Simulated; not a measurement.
## 1T-ZrO2 under honeycomb GeC, AA': dipole of the cell against applied field, fitted and tested on a withheld row

System: 1T-ZrO2 under honeycomb GeC, AA', 2 O, 1 Zr, 1 C and 1 Ge in the cell. Cell as run: a = 3.211, b = 3.211, c = 23.058 Å, angles 90.0, 90.0, 120.0°, 5 atoms. From the study “Stack of 1T-ZrO2 under honeycomb GeC, upper layer turned by 180° in a perpendicular field”.

Method: plane-wave DFT, LDA, built-in PAW; response to a field along the normal, atoms held. The program's warnings: xc potential rough in thin density. Semilocal functionals give gaps that are too small, and excitons are not included. The field series itself is without spin-orbit coupling.

Computed values, one withheld:

```
applied field (V/Å)  dipole of the cell (e·Å)
              -0.25                   -0.0688
              -0.03                   -0.0063
                  0                    0.0023
               0.03                    0.0108
               0.15                         ?
               0.25                    0.0738
```

**Question.** Fit the rows given and predict the dipole of the cell at applied field = 0.15 V/Å.

**Law.** In a weak field the induced dipole is proportional to the field, so the points should lie on a straight line whose intercept is the permanent dipole. In symbols, p = c0 + c1 F, with dipole of the cell in e·Å.

**Fit.** Least squares on 5 rows: the means are 0 for F and 0.00236 for the value; the sums about the means are Sxx = 0.1268 and Sxy = 0.036163. So c1 = Sxy/Sxx = 0.285197 and c0 = 0.00236 − c1 × 0 = 0.00236.

```
applied field (V/Å)  computed       fit  computed − fit
              -0.25   -0.0688  -0.06894         0.00014
              -0.03   -0.0063  -0.00620        -0.00010
                  0    0.0023   0.00236        -0.00006
               0.03    0.0108   0.01092        -0.00012
               0.25    0.0738   0.07366         0.00014
```

The slope, 0.285 e Å²/V, is the response of the cell; times 14.40 eV Å it is a polarisability volume α of 4.11 Å³. Over the cell's area of 8.93 Å², 4πα/A = 5.78 Å, which in a slab model is d (1 − 1/ε).

**Prediction.** At applied field = 0.15 V/Å the law predicts 0.04514 e·Å. The computed value is 0.0451 e·Å, within one unit of its last digit of the prediction. The row lies between fitted rows, so this is an interpolation. The miss is of the size of the rounding of the printed values.

Measured cost of this study's runs, whether or not they are used above (LDA, ZrGeCO2, 5 atoms, k-mesh 18×18×1, cutoff 420 eV), all on 4 threads of Arm Neoverse V1, shared host:

| run | runs | wall time |
| --- | --- | --- |
| SCF, bands and DOS | 2 | 21 to 24 s each |
| SCF and bands | 4 | 11 to 12 s each |

[Logs are printed without paths, hosts, clocks, repeated set-up lines and the standing remarks that a program may print on its own settings, such as how far it seeks lower states.]

[Hosts, paths, dates, database ids (printed as entryN), source tags and the programs' standing remarks are cut or masked in the printed files.]

[Maps of the electrostatic potential energy from the program leave out the sawtooth potential of an applied field or a dipole correction, so their vacuum need not be flat; planar profiles and work functions include it.]
